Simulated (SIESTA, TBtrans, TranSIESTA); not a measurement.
# Transport through 4 layers of Rh in Ni(100), on the host's in-plane sites, part 4 of 4

Aim: the magnetoresistance of 4 layers of Rh in Ni(100), on the host's in-plane sites. The current runs along the third cell vector; the first and last atoms are layers of the leads.

SIESTA 5.4.2, TranSIESTA 5.4.2 and TBtrans 5.4.2; PBE, numerical atomic orbitals (SZP), PseudoDojo norm-conserving files converted to PSML; Green functions with half-infinite leads (the session's first sound run).

So far, conductance (G₀): step 4 (transmission at zero bias, case parallel) 0.960.

### 6. The junction at zero bias, case antiparallel

This step: PBE, numerical atomic orbitals (SZP), PseudoDojo norm-conserving files converted to PSML; open system by non-equilibrium Green functions (TranSIESTA 5.4.2).

System of this step: 4 layers of Rh in Ni(100), on the host's in-plane sites, antiparallel. The cell holds 16 atoms: 12 Ni and 4 Rh. Cell: a = 2.489 Å, b = 2.489 Å, c = 30.189 Å, α = 90.0°, β = 90.0°, γ = 90.0°. Regions: left electrode layer, 4 atoms (4 Ni); scattering region, 8 atoms (4 Ni and 4 Rh); right electrode layer, 4 atoms (4 Ni). The structure's axis is c.

Changed here: antiparallel.

DEV.fdf reads:

```
SystemLabel DEV
NumberOfAtoms 16
NumberOfSpecies 2
%block ChemicalSpeciesLabel
  1 28 Ni
  2 45 Rh
%endblock ChemicalSpeciesLabel
LatticeConstant 1.0 Ang
%block LatticeVectors
  2.489016 0.000000 0.000000
  0.000000 2.489016 0.000000
  0.000000 0.000000 30.188616
%endblock LatticeVectors
AtomicCoordinatesFormat Ang
%block AtomicCoordinatesAndAtomicSpecies
  0.000000 0.000000 0.880000 1
  1.244508 1.244508 2.640000 1
  0.000000 0.000000 4.400000 1
  1.244508 1.244508 6.160000 1
  0.000000 0.000000 7.920000 1
  1.244508 1.244508 9.680000 1
  0.000000 0.000000 11.693577 2
  1.244508 1.244508 13.960731 2
  0.000000 0.000000 16.227885 2
  1.244508 1.244508 18.495039 2
  0.000000 0.000000 20.508616 1
  1.244508 1.244508 22.268616 1
  0.000000 0.000000 24.028616 1
  1.244508 1.244508 25.788616 1
  0.000000 0.000000 27.548616 1
  1.244508 1.244508 29.308616 1
%endblock AtomicCoordinatesAndAtomicSpecies
%block DM.InitSpin
  1 0.70
  2 0.70
  3 0.70
  4 0.70
  5 0.70
  6 0.70
  11 -0.70
  12 -0.70
  13 -0.70
  14 -0.70
  15 -0.70
  16 -0.70
%endblock DM.InitSpin
XC.Functional GGA
XC.Authors PBE
PAO.BasisSize SZP
PAO.EnergyShift 0.01 Ry
PAO.SplitNorm 0.15
Mesh.Cutoff 300 Ry
ElectronicTemperature 300 K
Spin polarized
MaxSCFIterations 200
SCF.MustConverge true
SCF.DM.Tolerance 0.002
SCF.H.Tolerance 0.03 eV
TS.SCF.DM.Tolerance 0.0001
TS.SCF.H.Tolerance 2.205e-04 Ry
SCF.Mixer.Method Pulay
SCF.Mixer.Weight 0.05
SCF.Mixer.History 10
WriteMullikenPop 1
%block kgrid.MonkhorstPack
  10 0 0 0.0
  0 10 0 0.0
  0 0 2 0.0
%endblock kgrid.MonkhorstPack
%block TS.Elecs
  Left
  Right
%endblock TS.Elecs
%block TS.Elec.Left
  HS ELEC.TSHS
  DM-init bulk
  chemical-potential Left
  semi-inf-direction -A3
  electrode-position 1
  bulk true
  Eta 0.0001 eV
  Out-of-core true
  tbt.Out-of-core false
%endblock TS.Elec.Left
%block TS.Elec.Right
  HS ELECR.TSHS
  DM-init bulk
  chemical-potential Right
  semi-inf-direction +A3
  electrode-position end -1
  bulk true
  Eta 0.0001 eV
  Out-of-core true
  tbt.Out-of-core false
%endblock TS.Elec.Right
%block TS.ChemPots
  Left
  Right
%endblock TS.ChemPots
%block TS.ChemPot.Left
  mu V/2
  contour.eq
    begin
      C-Left
      T-Left
    end
%endblock TS.ChemPot.Left
%block TS.Contour.C-Left
  part circle
  from -130.0 eV + V/2 to -10 kT + V/2
  points 40
  method g-legendre
%endblock TS.Contour.C-Left
%block TS.Contour.T-Left
  part tail
  from prev to inf
  points 10
  method g-fermi
%endblock TS.Contour.T-Left
%block TS.ChemPot.Right
  mu -V/2
  contour.eq
    begin
      C-Right
      T-Right
    end
%endblock TS.ChemPot.Right
%block TS.Contour.C-Right
  part circle
  from -130.0 eV - V/2 to -10 kT - V/2
  points 40
  method g-legendre
%endblock TS.Contour.C-Right
%block TS.Contour.T-Right
  part tail
  from prev to inf
  points 10
  method g-fermi
%endblock TS.Contour.T-Right
TS.Elecs.Neglect.Principal true
TS.Contours.Eq.Pole 2.5 eV
%block TS.Contours.nEq
  neq
%endblock TS.Contours.nEq
%block TS.Contour.nEq.neq
  part line
  from -|V|/2 - 5 kT to |V|/2 + 5 kT
  delta 0.02 eV
  method mid-rule
%endblock TS.Contour.nEq.neq
Diag.ParallelOverK true
SaveElectrostaticPotential true
DM.UseSaveDM true
SolutionMethod transiesta
TS.Voltage 0 eV
TS.SCF.dQ.Converge false
TS.Contours.nEq.Eta 0.005 eV
```

Launch:

```console
$ OMP_NUM_THREADS=1 mpirun -n 4 siesta DEV.fdf > antiparallel.scf0.out
```

The program printed:

```text
[...]
initatomlists: Number of atoms, orbitals, and projectors:     16   208   288
siesta: k-grid: Number of k-points = 116
ts: Voltage                                         =    0.0000 Volts
Attempting to read DM, EDM from TSDE file... Failed...
Attempting to read DM from file... Failed...
InitMesh: MESH = 30 x 30 x 320 = 288000
[...]
iscf     Eharris(eV)        E_KS(eV)     FreeEng(eV)     dDmax    Ef(eV) dHmax(eV)
[...]
ts-scf:   16   -79042.351578   -79042.354998   -79042.354998  0.000036 -3.368503  0.011961
[...]
ts-scf:   18   -79042.337497   -79042.344996   -79042.344996  0.000098 -3.368503  0.003037
ts-q:   139.744    71.762     0.243    71.762     0.243 -0.697E-02 -0.237E-05
ts-scf:   19   -79042.344524   -79042.344756   -79042.344756  0.000017 -3.368503  0.001690
[...]
SCF Convergence by DM+H criterion
max |DM_out - DM_in|         :     0.0000171977
max |H_out - H_in|      (eV) :     0.0016902702
     Q(TS) - Q(dev)          :    -0.0069732330
SCF cycle converged after 19 iterations
Total charge                  [Q]  :    141.99651    141.99651    283.99303
Excess charge                [dQ]  : -6.97323E-03
siesta:         Total =  -67527.597264
siesta:         Fermi =      -3.368503
Job completed
```

Run time: 3.2 min. Hardware: 4 MPI ranks of INTEL XEON PLATINUM 8581C at 2.10GHz (Emerald Rapids), shared host; peak memory 0.93 GiB.

This step gave:

* orbitals: 208
* excess charge of the open region: -0.00697 e

Mulliken moment by atom:

```
atom  Mulliken moment (μB)
 Ni1                 0.716
 Ni2                 0.716
 Ni3                 0.716
 Ni4                 0.717
 Ni5                 0.745
 Ni6                 0.743
 Rh7                 0.288
 Rh8                 0.029
 Rh9                -0.029
Rh10                -0.288
Ni11                -0.743
Ni12                -0.745
Ni13                -0.717
Ni14                -0.716
Ni15                -0.716
Ni16                -0.716
```

The open region is not held to a fixed charge; it ends 0.0070 electron under neutrality, which is small.

### 7. Transmission at zero bias, case antiparallel

This step: PBE, numerical atomic orbitals (SZP), PseudoDojo norm-conserving files converted to PSML; open system by non-equilibrium Green functions (TBtrans 5.4.2).

TBT.fdf reads:

```
TS.Voltage 0 eV
%block TBT.k
  20 0 0 0.0
  0 20 0 0.0
  0 0 1 0.0
%endblock TBT.k
%block TBT.Contour.line
  from -1.02 eV to 1.02 eV
  delta 0.04 eV
  method mid-rule
%endblock TBT.Contour.line
TBT.T.Bulk true
TBT.DOS.Gf true
TBT.T.Eig 0
TBT.Elecs.Eta 0.0001 eV
%include DEV.fdf
```

Launch:

```console
$ OMP_NUM_THREADS=1 mpirun -n 4 tbtrans TBT.fdf > antiparallel.tbt0.out
```

The program printed:

```text
[set-up: chosen lines alone; mixer, timer, moment and ruler lines and repeats of a warning are left out throughout]
                           *  WELCOME TO TBtrans  *
reinit: Reading from file TBT.fdf
reinit: System Label: DEV
tbt: Number of transport k-points = 202
tbt: Electronic temperature (reference)             =  300.0000 K
tbt: No applied bias
tbt:           >> Electrodes <<
tbt: >> Left
tbt:   Chemical shift                               =    0.000000 eV
tbt:   Electronic temperature                       =  300.000000 K
[...]
Left principal cell is perfect!
 Right principal cell is perfect!
Region (8): [A]-device
  [ 5 -- 12 ]
  [ 1 -- 4 ]
  [ 5 -- 8 ]
  [ 13 -- 16 ]
  [ 9 -- 12 ]
Region (3): [TRI] device region
tbt: [memory] sum of electrode and sparse: 3.876 MB
tbt: Estimated file size of DEV.TBT_UP.nc: 8.303 MB
[...]
Currents (ensure entire Fermi function window):
Left -> Right, V [V] / I [A]:  0.00000     V /  0.00000     A
Left -> Right, V [V] / P [W]:  0.00000     V /  0.00000     W
[...]
tbt: Estimated file size of DEV.TBT_DN.nc: 8.303 MB
[...]
Currents (ensure entire Fermi function window):
Left -> Right, V [V] / I [A]:  0.00000     V /  0.00000     A
Left -> Right, V [V] / P [W]:  0.00000     V /  0.00000     W
```

It took 74 s on 4 MPI ranks; peak memory 0.28 GiB.

Numbers from this step:

```
transmission of spin up   : 0.6292
transmission of spin down : 0.6292
conductance               : 0.6106 G₀
conductance per area      : 7.64e14 S/m²
```

Each spin. Transmission, up = down against energy, zero at the Fermi level:

energy (eV), transmission, up = down and a bar from the least value:
```
   -1.000      0.667 #################
   -0.960      0.635 ################
   -0.880      0.750 #####################
   -0.840      0.718 ####################
   -0.800      0.778 #######################
   -0.760      0.916 ##############################
   -0.720      0.893 #############################
   -0.680      0.797 ########################
   -0.640      0.684 ##################
   -0.560      0.405 ####
   -0.520      0.343 #
   -0.440      0.330 
   -0.400      0.389 ###
   -0.360      0.446 ######
   -0.280      0.477 ########
   -0.240      0.504 #########
   -0.200      0.543 ###########
   -0.120      0.560 ############
   -0.080      0.562 ############
   -0.040      0.596 ##############
    0.000      0.629 ###############
    0.040      0.622 ###############
    0.080      0.607 ##############
    0.120      0.576 #############
    0.200      0.532 ##########
    0.240      0.485 ########
    0.280      0.507 #########
    0.360      0.526 ##########
    0.400      0.510 #########
    0.440      0.504 #########
    0.520      0.523 ##########
    0.560      0.505 #########
    0.640      0.551 ###########
    0.680      0.554 ###########
    0.720      0.556 ############
    0.800      0.554 ###########
    0.840      0.561 ############
    0.880      0.568 ############
    0.960      0.585 #############
    1.000      0.586 #############
```

The conductance is 0.611 G0, 0.64 times that of the case parallel. Per area that is a resistance of 0.00131 Ω µm².

### 8. Magnetoresistance

This step: magnetoresistance from the two alignments (SIESTA post-processed).

The two alignments give the magnetoresistance, (G parallel − G antiparallel) / G antiparallel.

Numbers from this step:

- conductance, parallel: 0.9603 G₀
- conductance, antiparallel: 0.6106 G₀
- magnetoresistance: 57.27 %

### 9. Summary of results

```json
{
 "conductance, parallel": "0.960 G₀",
 "conductance, antiparallel": "0.611 G₀",
 "magnetoresistance": "57.3 %"
}
```

Turning one lead's moments takes the conductance from 0.960 to 0.611 G0, a magnetoresistance of (0.9603 − 0.6106) / 0.6106 = 57.3 %. In the case parallel the junction passes 64 % of what the lead's channels allow. Its spin polarisation (up − down)/(up + down) at the Fermi level is -43 %, and it runs from -43 to -41 % within 0.08 eV. The geometry stands as built, unrelaxed. The transverse mesh and the energy step were not refined, so the conductance is not shown to be converged. TranSIESTA warns that the electrodes have fewer than the 20 k-points along the current that it recommends. The film keeps the host's in-plane lattice and layer stacking, a strained phase that need not be stable. Moments are collinear throughout. Of the session's 8 records, 1 is not shown: repeated electrode runs and relaxations, cycles of the same form as earlier ones, some side tests of settings, or summaries that rest on unsound runs.

[Logs are printed without paths, hosts, clocks, repeated set-up lines and the standing remarks that a program may print on its own settings, such as how far it seeks lower states.]

[Hosts, paths, dates, database ids (printed as entryN), source tags and the programs' standing remarks are cut or masked in the printed files.]

[The hand estimate by Mott's formula is printed only where it lies within 25 % of the full integral.]
